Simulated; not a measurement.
# Amorphous Si: valence band and core levels, part 3 of 6

Wanted: XPS lines and valence band of amorphous Si, from a random start taken through short hot and cool dynamics.

DFT, LDA, plane-wave PAW, default files, scalar-relativistic.

So far. Step 3 (Dynamics at 1540 K): Beyond half the shortest lattice vector, 4.2 Å, g(r) counts periodic images.

### Step 4. Dynamics at 300 K

A short run with the thermostat set to 300 K, starting from rest and too brief to equilibrate, lets it settle further; the cutoff and mesh are cut down, since only a plausible structure is wanted.

Contents of input.yaml:

```yaml
crystal:
  lattice:
    - [8.4978037057, 0.0, 0.0]
    - [0.0, 8.4978037057, 0.0]
    - [0.0, 0.0, 8.4978037057]
  atoms:
    - { symbol: Si, position: [0.5429893347, 0.2742862328, 0.6575497157] }
    - { symbol: Si, position: [0.0694613216, 0.6247963546, 0.5975980284] }
    - { symbol: Si, position: [0.330489279, 0.1283108969, 0.1852253195] }
    - { symbol: Si, position: [0.6817426953, 0.6795895191, 0.0644699414] }
    - { symbol: Si, position: [0.7231268642, 0.8010854659, 0.4278086511] }
    - { symbol: Si, position: [0.7570899653, 1.1504002588, 0.4053594414] }
    - { symbol: Si, position: [0.8464935863, 0.5154245001, 0.3700653486] }
    - { symbol: Si, position: [0.5542097236, 1.0669114516, 0.0391684022] }
    - { symbol: Si, position: [0.6348536242, 0.302846559, -0.0961163952] }
    - { symbol: Si, position: [0.2934289312, 0.7899876063, 0.6285728999] }
    - { symbol: Si, position: [0.8598614903, 0.8008022209, 0.6453130029] }
    - { symbol: Si, position: [0.4639612563, 0.5313165009, 0.5149881316] }
    - { symbol: Si, position: [0.6236983234, 0.6390689439, 0.7287973135] }
    - { symbol: Si, position: [0.5559549296, 0.5724295549, 0.2549680427] }
    - { symbol: Si, position: [0.5622570511, 0.9357090522, 0.6048979157] }
    - { symbol: Si, position: [0.3356124611, 0.1343285027, 0.5204888864] }
    - { symbol: Si, position: [0.0908916127, 0.2890985403, 0.5544649078] }
    - { symbol: Si, position: [0.0102643541, 0.3581991747, 0.2110660457] }
    - { symbol: Si, position: [0.6584378143, 1.3097968412, 0.2539816964] }
    - { symbol: Si, position: [0.3614624005, 0.4475675029, -0.2468002318] }
    - { symbol: Si, position: [0.8218797479, 0.0984757024, 0.6598236811] }
    - { symbol: Si, position: [0.9970713017, 0.0133224806, 0.3013877595] }
    - { symbol: Si, position: [0.7345055213, 0.9242614441, -0.1364597218] }
    - { symbol: Si, position: [1.0736451413, 0.9854814155, 0.5877189886] }
    - { symbol: Si, position: [0.9986729162, 0.4131688374, 0.8041045338] }
    - { symbol: Si, position: [0.2234735078, 0.4803411239, 0.3799537104] }
    - { symbol: Si, position: [0.7580314872, 0.4396089558, 0.6370631782] }
    - { symbol: Si, position: [0.7582467054, 0.9273459749, 0.1597352164] }
    - { symbol: Si, position: [0.8124716768, 0.4539165358, 0.0484235766] }
    - { symbol: Si, position: [0.3966248035, 0.4024796861, 0.0753172955] }
kpoints:
  mp_grid: { grid: [1, 1, 1] }
scf:
  occupations: { method: fermi_dirac, width: 0.1 }
  n_extra_bands: 21
hamiltonian:
  xc: lda
  pseudopotentials: { kind: paw }
output:
  forces: true
basis:
  ecutwfc: 320
md:
  timestep: 2.5
  n_steps: 80
  ensemble: nvt_langevin
  temperature: 300
  seed: 0
```

The run is started by

```sh
dft run input.yaml --threads 8 --pin off --max-ram 40960MiB --backend cuda --events-out ev --progress --plain --runs-dir out
```

Numbers of over 12 decimals in the logs are rounded to 6 here.

The log of the run:

```text
[...]
Crystal: 30 atoms, lattice volume = 613.649 Å³
Basis set: ecut = 320 eV, 8025 PW (Γ)
Bands: 81, of which v1, the nominal top of the filled ones, is band 60 counted from 1 (59 counted from 0)
Symmetry: 1 space group operations
k-points: 1
[...]
SCF iter   1: F=—  HF=-18247.578226 eV  |F-HF|=—  |Δ(HF+E_count)|=         —  Δρ=8.60e-3  dr2=8.46e-1  ethr=1.77e-3  ⟨swp⟩=8.0  Hψ=438  notcnv=0
[...]
SCF iter   2: F=—  HF=-18247.549916 eV  |F-HF|=—  |Δ(HF+E_count)|=   2.83e-2  Δρ=6.05e-3  dr2=9.96e-1  ethr=7.05e-4  ⟨swp⟩=5.0  Hψ=187  notcnv=0
[...]
SCF iter  10: F=-18247.325088 eV  HF=-18247.325088 eV  |F-HF|=7.97e-9  |Δ(HF+E_count)|=   1.44e-8  Δρ=1.24e-6  dr2=2.05e-8  ethr=2.50e-11  ⟨swp⟩=3.0  Hψ=333  notcnv=0
SCF 1 converged in 10 iterations: F = -18247.325088 eV  dr2 = 2.05e-8
[...]
md step     0: t =     0.00 fs  T =     0.0 K  F+E_penalty+E_count = -18247.32508849 eV  E_kin = 0.000000 eV  (10 SCF iters)
[...]
SCF 2 converged in 6 iterations: F = -18247.469198 eV  dr2 = 1.82e-8
md step     1: t =     2.50 fs  T =    51.1 K  F+E_penalty+E_count = -18247.46919807 eV  E_kin = 0.198170 eV  (6 SCF iters)
[...]
SCF 3 converged in 7 iterations: F = -18247.845778 eV  dr2 = 2.95e-8
[...]
SCF 5 converged in 8 iterations: F = -18248.974800 eV  dr2 = 1.02e-8
[...]
SCF 7 converged in 6 iterations: F = -18250.069167 eV  dr2 = 5.95e-9
[...]
SCF 9 converged in 6 iterations: F = -18250.724528 eV  dr2 = 8.62e-9
[...]
SCF 11 converged in 8 iterations: F = -18250.941143 eV  dr2 = 1.92e-8
[...]
SCF 13 converged in 5 iterations: F = -18250.879318 eV  dr2 = 1.53e-8
[...]
SCF 15 converged in 5 iterations: F = -18250.741083 eV  dr2 = 1.85e-8
[...]
SCF 17 converged in 5 iterations: F = -18250.725418 eV  dr2 = 1.96e-8
[...]
SCF 19 converged in 6 iterations: F = -18250.853289 eV  dr2 = 8.79e-9
[...]
SCF 21 converged in 8 iterations: F = -18251.069947 eV  dr2 = 2.47e-8
[...]
SCF 23 converged in 6 iterations: F = -18251.250880 eV  dr2 = 7.60e-9
[...]
SCF 25 converged in 6 iterations: F = -18251.369853 eV  dr2 = 6.13e-9
[...]
SCF 27 converged in 6 iterations: F = -18251.485685 eV  dr2 = 1.58e-8
[...]
SCF 29 converged in 6 iterations: F = -18251.626069 eV  dr2 = 4.11e-9
[...]
SCF 31 converged in 8 iterations: F = -18251.731262 eV  dr2 = 2.04e-8
[...]
SCF 33 converged in 6 iterations: F = -18251.811042 eV  dr2 = 1.03e-8
[...]
SCF 35 converged in 6 iterations: F = -18251.946514 eV  dr2 = 1.00e-8
[...]
SCF 37 converged in 6 iterations: F = -18252.018647 eV  dr2 = 1.10e-8
[...]
SCF 38 converged in 6 iterations: F = -18252.025378 eV  dr2 = 7.86e-9
md step    37: t =    92.50 fs  T =   474.4 K  F+E_penalty+E_count = -18252.02537834 eV  E_kin = 1.839749 eV  (6 SCF iters)
[... from here on, the SCF cycles and remarks between the steps are left out ...]
md step    38: t =    95.00 fs  T =   471.5 K  F+E_penalty+E_count = -18252.02704322 eV  E_kin = 1.828407 eV  (6 SCF iters)
md step    39: t =    97.50 fs  T =   449.7 K  F+E_penalty+E_count = -18252.03961213 eV  E_kin = 1.743706 eV  (6 SCF iters)
md step    40: t =   100.00 fs  T =   471.7 K  F+E_penalty+E_count = -18252.07139753 eV  E_kin = 1.829069 eV  (9 SCF iters)
md step    41: t =   102.50 fs  T =   466.0 K  F+E_penalty+E_count = -18252.11795833 eV  E_kin = 1.807075 eV  (6 SCF iters)
md step    42: t =   105.00 fs  T =   496.5 K  F+E_penalty+E_count = -18252.18239491 eV  E_kin = 1.925237 eV  (6 SCF iters)
md step    43: t =   107.50 fs  T =   498.7 K  F+E_penalty+E_count = -18252.25854459 eV  E_kin = 1.934050 eV  (6 SCF iters)
md step    44: t =   110.00 fs  T =   513.6 K  F+E_penalty+E_count = -18252.32847738 eV  E_kin = 1.991702 eV  (6 SCF iters)
md step    45: t =   112.50 fs  T =   517.9 K  F+E_penalty+E_count = -18252.38173715 eV  E_kin = 2.008126 eV  (6 SCF iters)
md step    46: t =   115.00 fs  T =   512.0 K  F+E_penalty+E_count = -18252.41488988 eV  E_kin = 1.985380 eV  (6 SCF iters)
md step    47: t =   117.50 fs  T =   518.9 K  F+E_penalty+E_count = -18252.42465777 eV  E_kin = 2.012028 eV  (6 SCF iters)
md step    48: t =   120.00 fs  T =   510.4 K  F+E_penalty+E_count = -18252.41553620 eV  E_kin = 1.979335 eV  (6 SCF iters)
md step    49: t =   122.50 fs  T =   507.6 K  F+E_penalty+E_count = -18252.40020412 eV  E_kin = 1.968423 eV  (6 SCF iters)
md step    50: t =   125.00 fs  T =   487.1 K  F+E_penalty+E_count = -18252.37609220 eV  E_kin = 1.889036 eV  (9 SCF iters)
md step    51: t =   127.50 fs  T =   478.9 K  F+E_penalty+E_count = -18252.32994790 eV  E_kin = 1.857270 eV  (6 SCF iters)
md step    52: t =   130.00 fs  T =   449.0 K  F+E_penalty+E_count = -18252.26969461 eV  E_kin = 1.741293 eV  (7 SCF iters)
md step    53: t =   132.50 fs  T =   428.5 K  F+E_penalty+E_count = -18252.21256672 eV  E_kin = 1.661778 eV  (7 SCF iters)
md step    54: t =   135.00 fs  T =   392.9 K  F+E_penalty+E_count = -18252.16180831 eV  E_kin = 1.523667 eV  (7 SCF iters)
md step    55: t =   137.50 fs  T =   382.9 K  F+E_penalty+E_count = -18252.11898998 eV  E_kin = 1.484976 eV  (6 SCF iters)
md step    56: t =   140.00 fs  T =   369.1 K  F+E_penalty+E_count = -18252.09635580 eV  E_kin = 1.431318 eV  (7 SCF iters)
md step    57: t =   142.50 fs  T =   354.1 K  F+E_penalty+E_count = -18252.09430379 eV  E_kin = 1.373025 eV  (7 SCF iters)
md step    58: t =   145.00 fs  T =   365.4 K  F+E_penalty+E_count = -18252.11098750 eV  E_kin = 1.417075 eV  (5 SCF iters)
md step    59: t =   147.50 fs  T =   357.4 K  F+E_penalty+E_count = -18252.15283881 eV  E_kin = 1.385859 eV  (5 SCF iters)
md step    60: t =   150.00 fs  T =   357.6 K  F+E_penalty+E_count = -18252.21392695 eV  E_kin = 1.386569 eV  (8 SCF iters)
[...]
SCF iter   1: F=—  HF=-18252.284335 eV  |F-HF|=—  |Δ(HF+E_count)|=         —  Δρ=1.21e-4  dr2=1.45e-4  ethr=1.17e-6  ⟨swp⟩=4.0  Hψ=228  notcnv=0
[...]
SCF iter   5: F=-18252.283663 eV  HF=-18252.283663 eV  |F-HF|=1.62e-9  |Δ(HF+E_count)|=   7.15e-9  Δρ=1.04e-6  dr2=1.72e-8  ethr=2.50e-11  ⟨swp⟩=5.0  Hψ=290  notcnv=0
SCF 62 converged in 5 iterations: F = -18252.283663 eV  dr2 = 1.72e-8
md step    61: t =   152.50 fs  T =   344.4 K  F+E_penalty+E_count = -18252.28366261 eV  E_kin = 1.335648 eV  (5 SCF iters)
[...]
SCF iter   1: F=—  HF=-18252.357961 eV  |F-HF|=—  |Δ(HF+E_count)|=         —  Δρ=1.24e-4  dr2=1.41e-4  ethr=1.21e-6  ⟨swp⟩=4.0  Hψ=246  notcnv=0
[...]
```

Run time: 12 s. Hardware: 1 × NVIDIA GB200 with 8 threads of Arm Neoverse V2, shared host; peak memory 1 GiB.

Rows from the run:

| time (fs) | T (K) | potential (meV/atom) |
| --- | --- | --- |
| 0.0 | 0 | 0.0 |
| 12.5 | 608 | -74.6 |
| 27.5 | 873 | -120.3 |
| 40.0 | 690 | -113.3 |
| 52.5 | 640 | -128.2 |
| 67.5 | 565 | -141.0 |
| 80.0 | 549 | -149.5 |
| 92.5 | 474 | -156.7 |
| 107.5 | 499 | -164.4 |
| 120.0 | 510 | -169.7 |
| 132.5 | 429 | -162.9 |
| 147.5 | 357 | -160.9 |
| 160.0 | 411 | -173.0 |
| 172.5 | 440 | -177.5 |
| 187.5 | 340 | -172.1 |
| 200.0 | 359 | -174.4 |

Mean square displacement at the end: Si 0.24 Å².

Positions (Å) and forces (eV/Å) at 200.0 fs:

```xyz
30
Lattice="8.498 0.000 0.000 0.000 8.498 0.000 0.000 0.000 8.498" Properties=species:S:1:pos:R:3:forces:R:3 pbc="T T T"
Si    4.593    2.416    5.063    0.383    0.941    0.394
Si    0.722    4.806    4.570   -0.044    0.330   -0.125
Si    2.984    0.987    2.050   -0.258    0.586    0.485
Si    5.784    5.994    0.220   -0.143    0.317    0.119
Si    5.925    6.854    3.115   -0.338    0.609    0.141
Si    6.032    9.431    3.633   -0.254   -0.877    0.132
Si    7.124    4.750    3.131    0.681   -0.733    0.045
Si    4.913    9.276    0.661    0.535    0.529   -0.280
Si    5.353    2.678   -0.911    0.830    0.089    0.131
Si    2.130    6.787    4.785    0.201    0.055    0.180
Si    7.323    7.019    5.208    0.616   -0.656   -0.193
Si    3.625    4.670    4.373   -0.392   -0.153    0.145
Si    5.153    5.455    6.278    0.671   -0.560   -0.288
Si    4.742    4.762    2.276    0.898   -0.454   -0.477
Si    4.974    7.708    5.369   -0.600   -0.093   -0.924
Si    3.186    0.633    4.621   -0.206   -1.067   -0.468
Si    1.594    2.457    4.886   -0.489    0.358   -0.012
Si   -0.189    3.059    1.707    1.412    0.516    0.467
Si    6.028   11.174    2.116   -1.304    0.231   -0.467
Si    3.034    3.982   -1.882   -0.392   -0.240    0.120
Si    7.085    1.483    5.663    0.204   -0.299    0.570
Si    9.002    0.748    2.122   -0.861   -0.219   -0.508
Si    6.308    8.091   -1.233    0.013    0.382    0.675
Si    9.043    8.664    4.499   -0.293    0.308    0.538
Si    8.705    3.739    6.654    0.159   -0.135   -0.697
Si    2.187    3.449    2.550   -0.672    0.285    0.340
Si    6.711    3.849    5.272   -0.715    0.958    0.159
Si    6.784    8.103    1.239    0.874   -0.366    0.402
Si    7.142    4.127   -0.012   -0.371   -0.925   -0.149
Si    3.520    3.429    0.678   -0.144    0.283   -0.453
```

From the last frames. The pair distribution g(r), Si–Si by r; read off at these points:

r (Å), pair distribution g(r), Si–Si and a bar:
```
     0.04       0.00 
     0.26       0.00 
     0.41       0.00 
     0.63       0.00 
     0.86       0.00 
     1.08       0.00 
     1.23       0.00 
     1.45       0.00 
     1.67       0.00 
     1.90       0.00 
     2.04       0.00 
     2.27       1.06 ########
     2.49       3.41 ##########################
     2.57       3.88 ##############################
     2.64       3.12 ########################
     2.86       0.91 #######
     3.01       1.23 #########
     3.09       0.69 #####
     3.31       0.70 #####
     3.46       1.05 ########
     3.68       0.93 #######
     3.90       1.23 ##########
     4.05       1.12 #########
     4.13       1.32 ##########
     4.28       0.98 ########
     4.50       0.83 ######
     4.72       1.28 ##########
     4.87       1.29 ##########
     5.09       0.93 #######
     5.32       0.94 #######
     5.54       0.85 #######
     5.69       0.98 ########
     5.91       1.03 ########
```

Beyond half the shortest lattice vector, 4.2 Å, g(r) counts periodic images.

Numbers from this step:

- free energy: -18252.5583 eV
- energy at zero smearing: -18252.5270 eV
- smearing term TS: 0.06245 eV
- Fermi energy: 5.914 eV
- gap by band count: 0.7124 eV

(Part 3 of 6 ends here.)

[Logs are printed without paths, hosts, clocks, repeated set-up lines and the standing remarks that a program may print on its own settings, such as how far it seeks lower states.]

[Hosts, paths, dates, database ids (printed as entryN), source tags and the programs' standing remarks are cut or masked in the printed files.]

[Maps of the electrostatic potential energy from the program leave out the sawtooth potential of an applied field or a dipole correction, so their vacuum need not be flat; work functions include it.]
